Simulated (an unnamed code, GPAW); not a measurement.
## Cutoff, mesh and smearing for a 2-layer slab of Li(111)

How do cutoff, mesh, smearing and the dipole layer change the work function of a 2-layer slab of Li(111)?

Main program and level: GPAW 26.7.0 and the unnamed code; unnamed-code plane waves; slab in vacuum with a dipole correction, relaxation; PAW set soft_1, in the first sound run; inputs show where later runs differ.

## Step 1: The structure

The cell holds 2 atoms: 2 Li. Its edges and angles: a = 4.936 Å, b = 4.936 Å, c = 17.007 Å, α = 90.0°, β = 90.0°, γ = 60.0°. Vacuum lies along c.

## Step 2: Relaxation

The atoms are relaxed first, since the surface dipole, and with it the work function, follows the positions of the outer layers. The lowest 1 atoms are held at bulk positions and keep their forces.

File input.yaml:

```yaml
crystal:
  lattice:
    - [4.9356053327, 0.0, 0.0]
    - [2.4678026663, 4.2743596012, 0.0]
    - [0.0, 0.0, 17.0074762197]
  atoms:
    - { symbol: Li, position: [0.6666666667, 0.6666666667, 0.4703813721] }
    - { symbol: Li, position: [0.0, 0.0, 0.5296186279] }
kpoints:
  mp_grid: { grid: [8, 8, 1] }
hamiltonian:
  xc: pbe
  pseudopotentials: { kind: paw, paw: { folder: soft_1 } }
scf:
  occupations: { method: fermi_dirac, width: 0.1 }
efield:
  axis: 3
  dipole_correction: true
  ramp_width: 0.05
relax:
  f_tol: 0.02
  max_steps: 60
  constraints: [{ sites: [0] }]
output:
  write_potential: true
  write_density: true
  volumetric_format: npy
```

Started as:

```
$ dft run input.yaml --threads 4 --pin off --max-ram 8192MiB --backend cpu --events-out ev --progress --plain --runs-dir out
```

Numbers of over 12 decimals in the logs are rounded to 6 here.

The program printed:

```text
Engine: dft, x86_64-unknown-linux-gnu
Pseudopotentials: kind: paw
Pseudopotential: Li, paw, valence charge 3, recommended cutoff 420 eV (normal), soft_1/Li.paw
Functional definition: PBE
  parameter kappa = 0.804
  parameter beta = 0.066725
  exchange = pbe_x(kappa = kappa, mu = beta*pi^2/3)
  correlation = pbe_c(beta = beta)
Crystal: 2 atoms, lattice volume = 358.799 Å³
Basis set: ecut = 420 eV, 6999 PW (Γ), exchange–correlation on 72×72×240 points (8 copies of the dense FFT grid, shifted against one another)
Bands: 7, of which v1, the nominal top of the filled ones, is band 3 counted from 1 (2 counted from 0)
Symmetry: 6 space group operations
k-points: 10 of 64 (time reversal used)
Non-local potential: Li, projectors of the file, l = 0: 3, l = 1: 2, l = 2: 1
PAW form: soft (Blöchl's): semilocal exchange-correlation on the pseudo side does not see the compensation charge
PAW one-centre angular grid: Li, 110 points (default); XC on 96 Gauss nodes
Initial density: superposition of atomic densities (neutral atoms: chi_scale 0, normalization atom)
Initial wavefunctions: pseudopotential atomic-orbital guess
Functional: x = pbe(κ = 0.804, μ = 0.219515), c = pbe(β = 0.066725)
SCF iter   1: F=—  HF=-407.939530 eV  |F-HF|=—  |Δ(HF+E_count)|=         —  Δρ=3.30e-3  dr2=2.37e-1  ethr=3.10e-3  p=0.000 e·Å  D=7.10e-15 V/Å  ΔV_dip=-0.00 eV  dr2_dipole=2.16e-9  V_vac-E_F(+/−)=4.07/4.07 eV  ⟨swp⟩=6.8  Hψ=681  notcnv=0
efield: sawtooth ramp at fractional position 0.9750 (placed from the atoms, in the widest stretch of the axis that holds none; the zero of the levels goes with the place), width 0.0500; the density the first Hamiltonian is built on has a dipole p = 0.000 e·Å; the dipole correction subtracts the counter field D = 7.10e-15 V/Å, which shifts the + side's vacuum level by -0.00 eV against the − side's; the planar-averaged density in the ramp window peaks in size at 3.9e-7 e/Å³
preconditioner: auto → LDOS  [insulator: Δε(μ)=0.273 eV  Ē_g=2.989 eV  σ=0.100 eV  W_gap=0.57  n_scr=6 (ndim 8)  ℏωp=2.8 eV  f_vac=0.573  D(μ)=1.14/eV (n_scr^D=4)  ε∞_Penn≈1.9  β→1.0]
SCF iter   2: F=—  HF=-407.869387 eV  |F-HF|=—  |Δ(HF+E_count)|=   7.01e-2  Δρ=1.06e-3  dr2=1.59e-2  ethr=3.10e-3  p=-0.000 e·Å  D=-2.03e-5 V/Å  ΔV_dip=0.00 eV  dr2_dipole=6.27e-9  V_vac-E_F(+/−)=3.16/3.16 eV  ⟨swp⟩=2.0  Hψ=182  notcnv=0
SCF iter   3: F=—  HF=-407.874483 eV  |F-HF|=—  |Δ(HF+E_count)|=   5.10e-3  Δρ=1.80e-4  dr2=3.92e-4  ethr=2.65e-4  p=0.000 e·Å  D=1.09e-5 V/Å  ΔV_dip=-0.00 eV  dr2_dipole=2.46e-9  V_vac-E_F(+/−)=2.92/2.92 eV  ⟨swp⟩=2.3  Hψ=137  notcnv=0
SCF iter   4: F=—  HF=-407.874676 eV  |F-HF|=—  |Δ(HF+E_count)|=   1.94e-4  Δρ=3.50e-5  dr2=1.02e-5  ethr=6.53e-6  p=-0.000 e·Å  D=-6.07e-6 V/Å  ΔV_dip=0.00 eV  dr2_dipole=8.30e-10  V_vac-E_F(+/−)=2.89/2.89 eV  ⟨swp⟩=2.0  Hψ=81  notcnv=0
SCF iter   5: F=-407.874691 eV  HF=-407.874690 eV  |F-HF|=6.93e-7  |Δ(HF+E_count)|=   1.37e-5  Δρ=6.49e-6  dr2=3.08e-7  ethr=1.67e-7  p=0.000 e·Å  D=4.07e-6 V/Å  ΔV_dip=-0.00 eV  dr2_dipole=3.81e-10  V_vac-E_F(+/−)=2.89/2.89 eV  ⟨swp⟩=8.4  Hψ=340  notcnv=0
SCF 1 converged in 5 iterations: F = -407.874691 eV  dr2 = 3.08e-7
  greatest PAW one-centre occupation: 1.000 electrons in one spin orbital (limit 2), on the Li atom at site 1 (counted from 0), in its partial waves of l = 0
relax step   1: F+E_penalty+E_count = -407.87469071 eV  Δ(F+E_penalty+E_count) = +0.000e0 eV  max|allowed force component| = 1.529e-1 eV/Å  Δτ_max = 0.0000 Å  (5 SCF iters, dr2 threshold 1.00e-5 eV, accepted)
Initial density: handed on by an earlier stage of this run
Initial wavefunctions: those handed on with the density
iter 1 solved again at ethr=1.76e-4 eV; its pass at ethr=3.10e-3 eV (dr2=1.06e-2 eV) is discarded
SCF iter   1: F=—  HF=-407.898083 eV  |F-HF|=—  |Δ(HF+E_count)|=         —  Δρ=7.52e-4  dr2=1.07e-2  ethr=1.76e-4  p=0.000 e·Å  D=4.93e-6 V/Å  ΔV_dip=-0.00 eV  dr2_dipole=1.45e-3  V_vac-E_F(+/−)=2.84/2.84 eV  ⟨swp⟩=1.0  Hψ=574  notcnv=0
efield: sawtooth ramp at fractional position 0.9750 (handed on by an earlier solve), width 0.0500; the density the first Hamiltonian is built on has a dipole p = 0.000 e·Å; the dipole correction subtracts the counter field D = 4.93e-6 V/Å, which shifts the + side's vacuum level by -0.00 eV against the − side's; the planar-averaged density in the ramp window peaks in size at 1.1e-6 e/Å³
preconditioner: auto → LDOS  [insulator: Δε(μ)=0.271 eV  Ē_g=2.826 eV  σ=0.100 eV  W_gap=0.56  n_scr=6 (ndim 8)  ℏωp=2.8 eV  f_vac=0.618  D(μ)=1.13/eV (n_scr^D=4)  ε∞_Penn≈2.0  β→1.0]
SCF iter   2: F=—  HF=-407.897701 eV  |F-HF|=—  |Δ(HF+E_count)|=   3.82e-4  Δρ=2.47e-4  dr2=9.66e-4  ethr=1.76e-4  p=-0.011 e·Å  D=-5.73e-3 V/Å  ΔV_dip=0.10 eV  dr2_dipole=2.75e-4  V_vac-E_F(+/−)=2.82/2.72 eV  ⟨swp⟩=2.2  Hψ=94  notcnv=0
SCF iter   3: F=—  HF=-407.898031 eV  |F-HF|=—  |Δ(HF+E_count)|=   3.30e-4  Δρ=8.97e-5  dr2=1.34e-4  ethr=1.61e-5  p=-0.001 e·Å  D=-5.82e-4 V/Å  ΔV_dip=0.01 eV  dr2_dipole=9.99e-6  V_vac-E_F(+/−)=2.76/2.75 eV  ⟨swp⟩=2.1  Hψ=95  notcnv=0
SCF iter   4: F=—  HF=-407.898079 eV  |F-HF|=—  |Δ(HF+E_count)|=   4.87e-5  Δρ=2.86e-5  dr2=8.82e-6  ethr=2.24e-6  p=-0.001 e·Å  D=-3.76e-4 V/Å  ΔV_dip=0.01 eV  dr2_dipole=3.57e-8  V_vac-E_F(+/−)=2.75/2.75 eV  ⟨swp⟩=2.0  Hψ=81  notcnv=0
SCF iter   5: F=-407.898083 eV  HF=-407.898083 eV  |F-HF|=1.55e-7  |Δ(HF+E_count)|=   3.57e-6  Δρ=4.94e-6  dr2=2.53e-7  ethr=2.43e-8  p=-0.000 e·Å  D=-8.10e-5 V/Å  ΔV_dip=0.00 eV  dr2_dipole=1.13e-9  V_vac-E_F(+/−)=2.75/2.75 eV  ⟨swp⟩=8.3  Hψ=348  notcnv=0
SCF 2 converged in 5 iterations: F = -407.898083 eV  dr2 = 2.53e-7
relax step   2: F+E_penalty+E_count = -407.89808314 eV  Δ(F+E_penalty+E_count) = -2.339e-2 eV  max|allowed force component| = 8.280e-2 eV/Å  Δτ_max = 0.1950 Å  (5 SCF iters, dr2 threshold 1.46e-6 eV, accepted)
SCF iter   1: F=—  HF=-407.905701 eV  |F-HF|=—  |Δ(HF+E_count)|=         —  Δρ=7.70e-4  dr2=1.07e-2  ethr=1.79e-3  p=-0.000 e·Å  D=-8.14e-5 V/Å  ΔV_dip=0.00 eV  dr2_dipole=1.53e-3  V_vac-E_F(+/−)=2.69/2.69 eV  ⟨swp⟩=3.3  Hψ=395  notcnv=0
efield: sawtooth ramp at fractional position 0.9750 (handed on by an earlier solve), width 0.0500; the density the first Hamiltonian is built on has a dipole p = -0.000 e·Å; the dipole correction subtracts the counter field D = -8.14e-5 V/Å, which shifts the + side's vacuum level by +0.00 eV against the − side's; the planar-averaged density in the ramp window peaks in size at 6.1e-7 e/Å³
preconditioner: auto → LDOS  [insulator: Δε(μ)=0.255 eV  Ē_g=2.777 eV  σ=0.100 eV  W_gap=0.54  n_scr=6 (ndim 8)  ℏωp=2.8 eV  f_vac=0.609  D(μ)=1.15/eV (n_scr^D=4)  ε∞_Penn≈2.0  β→1.0]
SCF iter   2: F=—  HF=-407.905352 eV  |F-HF|=—  |Δ(HF+E_count)|=   3.49e-4  Δρ=2.29e-4  dr2=6.41e-4  ethr=1.79e-4  p=-0.009 e·Å  D=-4.65e-3 V/Å  ΔV_dip=0.08 eV  dr2_dipole=1.39e-4  V_vac-E_F(+/−)=2.68/2.60 eV  ⟨swp⟩=2.0  Hψ=168  notcnv=0
SCF iter   3: F=—  HF=-407.905696 eV  |F-HF|=—  |Δ(HF+E_count)|=   3.44e-4  Δρ=8.36e-5  dr2=1.19e-4  ethr=1.07e-5  p=-0.001 e·Å  D=-7.47e-4 V/Å  ΔV_dip=0.01 eV  dr2_dipole=8.20e-6  V_vac-E_F(+/−)=2.63/2.62 eV  ⟨swp⟩=2.1  Hψ=96  notcnv=0
SCF iter   4: F=—  HF=-407.905736 eV  |F-HF|=—  |Δ(HF+E_count)|=   3.96e-5  Δρ=3.99e-5  dr2=1.47e-5  ethr=1.98e-6  p=-0.001 e·Å  D=-5.36e-4 V/Å  ΔV_dip=0.01 eV  dr2_dipole=8.06e-8  V_vac-E_F(+/−)=2.62/2.61 eV  ⟨swp⟩=2.0  Hψ=85  notcnv=0
SCF iter   5: F=—  HF=-407.905742 eV  |F-HF|=—  |Δ(HF+E_count)|=   6.58e-6  Δρ=9.47e-6  dr2=8.01e-7  ethr=2.45e-7  p=-0.000 e·Å  D=-1.94e-4 V/Å  ΔV_dip=0.00 eV  dr2_dipole=2.00e-8  V_vac-E_F(+/−)=2.62/2.61 eV  ⟨swp⟩=2.0  Hψ=83  notcnv=0
SCF iter   6: F=-407.905743 eV  HF=-407.905743 eV  |F-HF|=2.14e-8  |Δ(HF+E_count)|=   7.72e-7  Δρ=1.67e-6  dr2=2.16e-8  ethr=7.14e-9  p=-0.000 e·Å  D=-3.10e-5 V/Å  ΔV_dip=0.00 eV  dr2_dipole=3.01e-10  V_vac-E_F(+/−)=2.61/2.61 eV  ⟨swp⟩=7.5  Hψ=332  notcnv=0
SCF 3 converged in 6 iterations: F = -407.905743 eV  dr2 = 2.16e-8
  greatest PAW one-centre occupation: 1.000 electrons in one spin orbital (limit 2), on the Li atom at site 0 (counted from 0), in its partial waves of l = 0
relax step   3: F+E_penalty+E_count = -407.90574289 eV  Δ(F+E_penalty+E_count) = -7.660e-3 eV  max|allowed force component| = 6.434e-3 eV/Å  Δτ_max = 0.1950 Å  (6 SCF iters, dr2 threshold 4.29e-7 eV, accepted)
iter 1 solved again at ethr=3.57e-10 eV; its pass at ethr=3.10e-3 eV (dr2=2.14e-8 eV) is discarded
SCF iter   1: F=—  HF=-407.905742 eV  |F-HF|=—  |Δ(HF+E_count)|=         —  Δρ=1.67e-6  dr2=2.14e-8  ethr=3.57e-10  p=-0.000 e·Å  D=-3.10e-5 V/Å  ΔV_dip=0.00 eV  dr2_dipole=2.78e-10  V_vac-E_F(+/−)=2.61/2.61 eV  ⟨swp⟩=1.0  Hψ=380  notcnv=0
efield: sawtooth ramp at fractional position 0.9750 (handed on by an earlier solve), width 0.0500; the density the first Hamiltonian is built on has a dipole p = -0.000 e·Å; the dipole correction subtracts the counter field D = -3.10e-5 V/Å, which shifts the + side's vacuum level by +0.00 eV against the − side's; the planar-averaged density in the ramp window peaks in size at 9.8e-7 e/Å³
preconditioner: auto → LDOS  [insulator: Δε(μ)=0.258 eV  Ē_g=2.771 eV  σ=0.100 eV  W_gap=0.54  n_scr=6 (ndim 8)  ℏωp=2.8 eV  f_vac=0.615  D(μ)=1.16/eV (n_scr^D=4)  ε∞_Penn≈2.0  β→1.0]
SCF iter   2: F=-407.905743 eV  HF=-407.905743 eV  |F-HF|=2.55e-9  |Δ(HF+E_count)|=   1.17e-6  Δρ=5.05e-7  dr2=2.78e-9  ethr=3.57e-10  p=-0.000 e·Å  D=-1.11e-5 V/Å  ΔV_dip=0.00 eV  dr2_dipole=7.89e-11  V_vac-E_F(+/−)=2.61/2.61 eV  ⟨swp⟩=6.6  Hψ=271  notcnv=0
SCF 4 converged in 2 iterations: F = -407.905743 eV  dr2 = 2.78e-9
relax step   4: F+E_penalty+E_count = -407.90574289 eV  Δ(F+E_penalty+E_count) = -3.246e-9 eV  max|allowed force component| = 6.401e-3 eV/Å  Δτ_max = 0.0000 Å  (2 SCF iters, accepted)
NSCF: frozen V_eff on 10 k-points
the band table was solved once a step of the walk had ended and its energy, with any forces and stress, was formed, with the checks that follow a solve (835 applications of the Hamiltonian). They found nothing against the state; the energy, forces and stress were not computed again (output.eigenvalues in the input reference)
WARN: The output density's exchange-correlation potential varies sharply where the density is thin. Do not read a vacuum level from v_tot or v_xc, or from such a field of the output density. On a cell that repeats whose density bears no net charge and no dipole along the vacuum's axis use v_es (v_loc + v_h of the components); under efield.dipole_correction with no amplitude use v_es + v_field, which holds any externa [...]
SCF converged after 2 iterations
Free energy (F): -407.905743 eV
Harris-Foulkes:  -407.905743 eV  (|F-HF|=2.55e-9)
Internal energy: -407.865721 eV  (E = F + TS)
E sigma→0 (E₀):  -407.885732 eV
Entropy (-TS):   -0.040022 eV (-20.011 meV/atom)
Fermi energy:    -2.085681 eV
Dipole field:    D = -0.000002 V/Å  (p = -0.000004 e·Å, saw-weighted, corrected)
Work function:   Φ+ = 2.6140 eV   Φ− = 2.6140 eV
Levels:          The Fermi level and band energies are counted from a zero that moves with the ramp; work functions are not
--- Per-component energies (eV) ---
  E_band       = -207.115008
  E_kinetic    = 28.326562
  E_local      = -626.171257  (includes V_loc(G=0)·N_el)
  E_nonlocal   = -40.110920
  E_hartree    = 241.683367
  E_xc         = -14.209705
  E_vxc        = -18.261410  (∫ρ·V_xc dr)
  E_paw        = -47.763067  (= ΣΔE_a)
  E_vpaw       = -34.264763  (= ΣTr[D̂ρ^β])
  E_aug_tail   = 0.000518  (compensation charges beyond the density's cutoff)
  E_efield     = 0.000000  (sawtooth field / dipole correction)
  E_vefield    = 0.000003  (∫n·V_field dr)
  E_ewald      = 50.378782
  E_smearing   = -0.040022  (= −TS)
  E_closure    = 0.000000  (closes the sum)
  Σ components = -407.905743   (vs F -407.905743, Δ=0.00e0)
--- Forces (eV/Å), atoms counted from 1 ---
  atom   1  Li    -0.00000000    -0.00000000     0.00638180
  atom   2  Li     0.00000000     0.00000000    -0.00640136
  max |Σ_I F_I| component: 1.96e-5 eV/Å
--- Band table (eV; the first three rows and the last of 10) ---
  k-point 0: bands = ["-50.2649", "-50.2596", "-3.9854", "-1.8582", "-0.1872", "0.8714", "0.8771"]
  k-point 1: bands = ["-50.2647", "-50.2597", "-3.8779", "-1.7427", "-0.0681", "0.8589", "0.9946"]
  k-point 2: bands = ["-50.2642", "-50.2602", "-3.5558", "-1.4079", "-0.1991", "0.2783", "0.7506"]
  k-point 9: bands = ["-50.2626", "-50.2618", "-2.0102", "-1.9359", "-1.1393", "0.1742", "0.4639"]
--- Relaxed structure (4 steps of the walk, 4 accepted, 0 SCFs on fresh bases) ---
  F+E_penalty+E_count = -407.90574289 eV   max|allowed force component| = 6.401e-3 eV/Å
  atoms:
    - { symbol: Li, position: [0.666667, 0.666667, 0.4703813721] }
    - { symbol: Li, position: [-1.6883113105382967e-18, 3.3766226211108003e-18, 0.552550] }
```

Elapsed: 7.7 s, on 4 threads of Intel Xeon Platinum 8488C (Sapphire Rapids), shared host; peak memory 0.57 GiB; 8 s of CPU time.

Relaxation path:

```
step  energy less that of the first step (eV)  largest force component (eV/Å)
   1                                   0.0000                          0.1529
   2                                  -0.0234                          0.0828
   3                                  -0.0311                          0.0064
   4                                  -0.0311                          0.0064
```

Forces are held to the 6 operations that the run works with; a distortion that breaks them can't arise in this run.

The atoms that moved most (Å):

| atom | dx | dy | dz | length |
| --- | --- | --- | --- | --- |
| Li2 | 0.000 | 0.000 | 0.390 | 0.390 |

The relaxed structure:

```xyz
2
Lattice="4.9356 0.0000 0.0000 2.4678 4.2744 0.0000 0.0000 0.0000 17.0075" Properties=species:S:1:pos:R:3
Li    4.9356    2.8496    8.0000
Li    0.0000    0.0000    9.3975
```

This step gave:

* free energy: -407.9057 eV
* smearing term TS: 0.04002 eV
* symmetry operations: 6
* upper work function: 2.614 eV
* lower work function: 2.614 eV
* dipole along the normal: -4.39e-6 e·Å
* dipole field: -2.21e-6 V/Å
* vacuum level above: 0.5283 eV
* vacuum level below: 0.5283 eV

Electrostatic potential energy of an electron (with the applied field's), less the Fermi level, planar mean against z:

| z (Å) | electrostatic potential energy of an electron (with the applied field's), less the Fermi level, planar mean (eV) |
| --- | --- |
| 0.0 | 2.61 |
| 0.5 | 2.61 |
| 1.0 | 2.61 |
| 1.5 | 2.61 |
| 2.0 | 2.61 |
| 2.5 | 2.61 |
| 3.0 | 2.61 |
| 3.5 | 2.61 |
| 4.0 | 2.61 |
| 4.5 | 2.61 |
| 5.0 | 2.60 |
| 5.5 | 2.57 |
| 6.0 | 2.49 |
| 6.5 | 2.29 |
| 7.0 | 1.85 |
| 7.5 | 0.677 |
| 8.0 | -0.667 |
| 8.5 | 0.217 |
| 9.0 | -0.0483 |
| 9.5 | -0.592 |
| 10.0 | 1.03 |
| 10.5 | 1.97 |
| 11.0 | 2.35 |
| 11.5 | 2.51 |
| 12.0 | 2.57 |
| 12.5 | 2.60 |
| 13.0 | 2.61 |
| 13.5 | 2.61 |
| 14.0 | 2.61 |
| 14.5 | 2.61 |
| 15.0 | 2.61 |
| 15.5 | 2.61 |
| 16.0 | 2.61 |
| 16.5 | 2.61 |

The valence density, planar mean by z:

```
z (Å)  valence density, planar mean (e/Å³)
    3                               7.6e-6
    4                               5.6e-5
    5                               3.9e-4
    6                              0.00240
    7                               0.0110
    8                                0.184
    9                               0.0718
   10                               0.0226
   11                              0.00463
   12                               8.2e-4
   13                               1.2e-4
   14                               1.7e-5
```

The relaxation lowered the energy of the cell by 0.0311 eV.

(Part 1 of 2 ends here.)

[Logs are printed without paths, hosts, clocks, repeated set-up lines and the standing remarks that a program may print on its own settings, such as how far it seeks lower states.]

[Hosts, paths, dates, database ids (printed as entryN), source tags and the programs' standing remarks are cut or masked in the printed files.]
